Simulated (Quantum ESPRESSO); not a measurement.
## MnSb: orders under volume

Aim: follow moments and order energies of MnSb with volume.

Calculated with Quantum ESPRESSO 7.5; LDA; plane waves with GBRV 1.5 LDA potentials, no spin-orbit coupling.

Report form: the programs' logs are mostly left out.

### Step 1. Starting point

The structure is hexagonal, space group P6_3/mmc (No. 194). The conventional cell has a = 4.128 Å, b = 4.128 Å, c = 5.789 Å, α = 90.00°, β = 90.00°, γ = 120.00°. Nearest to Mn lie 6 Sb at 2.79 Å and 2 Mn at 2.89 Å. Sb has 6 Mn at 2.79 Å nearest. Farther neighbours are not listed.

The lattice constants were typed from memory of published values and not checked against a source.

### Step 2. Volume 0.88, ferro ++

All lengths scale alike; the factor is that of the volume. Atoms keep their fractional places. Seeded atoms are those given a starting moment.

File pw.in:

```
&CONTROL
  calculation = 'scf'
  prefix = 'pwscf'
  outdir = './tmp'
  pseudo_dir = './pseudo'
  disk_io = 'nowf'
  tprnfor = .true.
  tstress = .true.
/
&SYSTEM
  ibrav = 0
  celldm(1) = 8
  nat = 4
  ntyp = 2
  ecutwfc = 40
  ecutrho = 280
  nbnd = 43
  occupations = 'smearing'
  smearing = 'fd'
  degauss = 0.00367493
  nspin = 2
  starting_magnetization(1) = 0.2333
  starting_magnetization(2) = 0
/
&ELECTRONS
  conv_thr = 8d-09
  electron_maxstep = 150
  mixing_beta = 0.3
/
ATOMIC_SPECIES
Mn     54.9380 mn_lda_v1.5.uspp.F.UPF
Sb    121.7600 sb_lda_v1.4.uspp.F.UPF
CELL_PARAMETERS alat
   0.9344214358834    0.0000000000000    0.0000000000000
  -0.4672107179429    0.8092327314616    0.0000000000000
   0.0000000000000    0.0000000000000    1.3104083557008
ATOMIC_POSITIONS crystal
Mn      0.0000000000    0.0000000000    0.0000000000
Mn      0.0000000000    0.0000000000    0.5000000000
Sb      0.3333333300    0.6666666700    0.2500000000
Sb      0.6666666700    0.3333333300    0.7500000000
K_POINTS automatic
8 8 8 0 0 0
```

Launch:

```
> OMP_NUM_THREADS=1 mpirun -n 4 pw.x -nk 4 -in pw.in > pw.out
```

The job ended after 54 s (4 MPI ranks of Intel Xeon at 2.70GHz, shared host; peak memory 0.58 GiB; 3.6 min of CPU time).

Spin moment in the atom's sphere by atom:

| atom | spin moment in the atom's sphere (μB) |
| --- | --- |
| Mn1 | 2.73 |
| Mn2 | 2.73 |
| Sb3 | -0.08 |
| Sb4 | -0.08 |

Read from the output:

```yaml
smearing_term_ts: 0.02773 eV
pressure: -4.451 GPa
magnetization: 5.445 μB
absolute_magnetization: 6.004 μB
final_state: ferromagnetic
```

### Step 3. Volume 0.88, antiferro +-

Changes to pw.in since step 2:

```diff
@@ -13,6 +13,6 @@
   nat = 4
-  ntyp = 2
+  ntyp = 3
   ecutwfc = 40
   ecutrho = 280
-  nbnd = 43
+  nbnd = 39
   occupations = 'smearing'
@@ -22,3 +22,4 @@
   starting_magnetization(1) = 0.2333
-  starting_magnetization(2) = 0
+  starting_magnetization(2) = -0.2333
+  starting_magnetization(3) = 0
 /
@@ -30,3 +31,4 @@
 ATOMIC_SPECIES
-Mn     54.9380 mn_lda_v1.5.uspp.F.UPF
+Mn1    54.9380 mn_lda_v1.5.uspp.F.UPF
+Mn2    54.9380 mn_lda_v1.5.uspp.F.UPF
 Sb    121.7600 sb_lda_v1.4.uspp.F.UPF
@@ -37,4 +39,4 @@
 ATOMIC_POSITIONS crystal
-Mn      0.0000000000    0.0000000000    0.0000000000
-Mn      0.0000000000    0.0000000000    0.5000000000
+Mn1     0.0000000000    0.0000000000    0.0000000000
+Mn2     0.0000000000    0.0000000000    0.5000000000
 Sb      0.3333333300    0.6666666700    0.2500000000
```

Elapsed: 69 s, on 4 MPI ranks; peak memory 0.61 GiB; 4.6 min of CPU time.

Spin moment in the atom's sphere by atom:

| atom | spin moment in the atom's sphere (μB) |
| --- | --- |
| Mn1 | 2.60 |
| Mn2 | -2.60 |
| Sb3 | 0.00 |
| Sb4 | 0.00 |

This step gave:

- smearing term TS: 0.04547 eV
- pressure: -4.987 GPa
- magnetization: 0 μB
- absolute magnetization: 5.666 μB
- final state: antiferromagnetic

### Step 4. Volume 0.88, no spin polarisation

Changes to pw.in since step 3:

```diff
@@ -13,3 +13,3 @@
   nat = 4
-  ntyp = 3
+  ntyp = 2
   ecutwfc = 40
@@ -20,6 +20,2 @@
   degauss = 0.00367493
-  nspin = 2
-  starting_magnetization(1) = 0.2333
-  starting_magnetization(2) = -0.2333
-  starting_magnetization(3) = 0
 /
@@ -31,4 +27,3 @@
 ATOMIC_SPECIES
-Mn1    54.9380 mn_lda_v1.5.uspp.F.UPF
-Mn2    54.9380 mn_lda_v1.5.uspp.F.UPF
+Mn     54.9380 mn_lda_v1.5.uspp.F.UPF
 Sb    121.7600 sb_lda_v1.4.uspp.F.UPF
@@ -39,4 +34,4 @@
 ATOMIC_POSITIONS crystal
-Mn1     0.0000000000    0.0000000000    0.0000000000
-Mn2     0.0000000000    0.0000000000    0.5000000000
+Mn      0.0000000000    0.0000000000    0.0000000000
+Mn      0.0000000000    0.0000000000    0.5000000000
 Sb      0.3333333300    0.6666666700    0.2500000000
```

Elapsed: 26 s, on 4 MPI ranks; peak memory 0.46 GiB.

Read from the output:

| Item | Value |
| --- | --- |
| smearing term TS | 0.07837 eV |
| pressure | -14.61 GPa |
| final state | non-magnetic (no spin polarisation) |

### Step 5. Volume 1.12, ferro ++

Changes to pw.in since step 4:

```diff
@@ -16,3 +16,3 @@
   ecutrho = 280
-  nbnd = 39
+  nbnd = 43
   occupations = 'smearing'
@@ -20,2 +20,5 @@
   degauss = 0.00367493
+  nspin = 2
+  starting_magnetization(1) = 0.2333
+  starting_magnetization(2) = 0
 /
@@ -30,5 +33,5 @@
 CELL_PARAMETERS alat
-   0.9344214358834    0.0000000000000    0.0000000000000
-  -0.4672107179429    0.8092327314616    0.0000000000000
-   0.0000000000000    0.0000000000000    1.3104083557008
+   1.0126388292437    0.0000000000000    0.0000000000000
+  -0.5063194146207    0.8769709836533    0.0000000000000
+   0.0000000000000    0.0000000000000    1.4200983969201
 ATOMIC_POSITIONS crystal
```

It took 88 s on 4 MPI ranks; peak memory 0.67 GiB.

Numbers from this step:

- smearing term TS: 0.02103 eV
- pressure: -12.92 GPa
- magnetization: 7.109 μB
- absolute magnetization: 7.921 μB
- final state: ferromagnetic
- largest moment: 3.629 μB

### Step 6. All points

The runs not shown differ from these in the moved quantity alone.

States, by row:

| volume | ferro ++ | antiferro +- | no spin polarisation |
| --- | --- | --- | --- |
| 0.88 | ferromagnetic | antiferromagnetic | non-magnetic |
| 0.91 | ferromagnetic | antiferromagnetic | non-magnetic |
| 0.94 | ferromagnetic | antiferromagnetic | non-magnetic |
| 0.97 | ferromagnetic | antiferromagnetic | non-magnetic |
| 1 | ferromagnetic | antiferromagnetic | non-magnetic |
| 1.03 | ferromagnetic | antiferromagnetic | non-magnetic |
| 1.06 | ferromagnetic | antiferromagnetic | non-magnetic |
| 1.09 | ferromagnetic | antiferromagnetic | non-magnetic |
| 1.12 | ferromagnetic | antiferromagnetic | non-magnetic |

Largest site moment against volume:

| volume (factor) | ferro ++ (μB) | antiferro +- (μB) |
| --- | --- | --- |
| 0.8800 | 2.73 | 2.60 |
| 0.9100 | 2.90 | 2.78 |
| 0.9400 | 3.03 | 2.94 |
| 0.9700 | 3.17 | 3.08 |
| 1.0000 | 3.28 | 3.21 |
| 1.0300 | 3.38 | 3.32 |
| 1.0600 | 3.46 | 3.42 |
| 1.0900 | 3.55 | 3.51 |
| 1.1200 | 3.63 | 3.59 |

The energy less that of the parallel start by volume; values in meV a seeded atom:

| volume (factor) | antiferro +- | no spin polarisation |
| --- | --- | --- |
| 0.8800 | 90.0 | 409 |
| 0.9100 | 94.3 | 493 |
| 0.9400 | 97.8 | 581 |
| 0.9700 | 101 | 672 |
| 1.0000 | 106 | 765 |
| 1.0300 | 109 | 859 |
| 1.0600 | 112 | 952 |
| 1.0900 | 114 | 1043 |
| 1.1200 | 116 | 1134 |

Table of energy over the lowest by volume; values in meV an atom:

| volume (factor) | ferro ++ | antiferro +- | no spin polarisation |
| --- | --- | --- | --- |
| 0.8800 | 0 | 45.0 | 205 |
| 0.9100 | 21.4 | 68.6 | 268 |
| 0.9400 | 49.9 | 98.8 | 340 |
| 0.9700 | 84.0 | 135 | 420 |
| 1.0000 | 122 | 175 | 505 |
| 1.0300 | 164 | 219 | 594 |
| 1.0600 | 210 | 266 | 686 |
| 1.0900 | 259 | 316 | 781 |
| 1.1200 | 310 | 368 | 877 |

### Step 7. Outcome

* moment, parallel start: 2.73 to 3.63 μB
* states met from these starts: antiferromagnetic and ferromagnetic

In words: The moment of the parallel start goes from 2.73 μB at 0.88 to 3.63 μB at 1.12. The net moment of the cell goes from 5.45 to 7.11 μB. The radius of the spheres follows the nearest distance, so part of the change of the site moments is the spheres'. The largest moment of the start antiferro +- lies between 2.60 and 3.59 μB. The start antiferro +- lies over the parallel one at every finished point, by 90.0 to 116 meV a seeded atom.

[Logs and program files are shortened in this print: banners, set-up blocks, solver, clock and traceback lines can be left out without a mark of their own.]

[Logs are printed without paths, hosts, clocks, repeated set-up lines and the standing remarks that a program may print on its own settings, such as how far it seeks lower states.]

[Hosts, paths, dates, database ids (printed as entryN), source tags and the programs' standing remarks are cut or masked in the printed files.]

[Where a cell is said to come from a database of computed structures, the database is the Materials Project.]
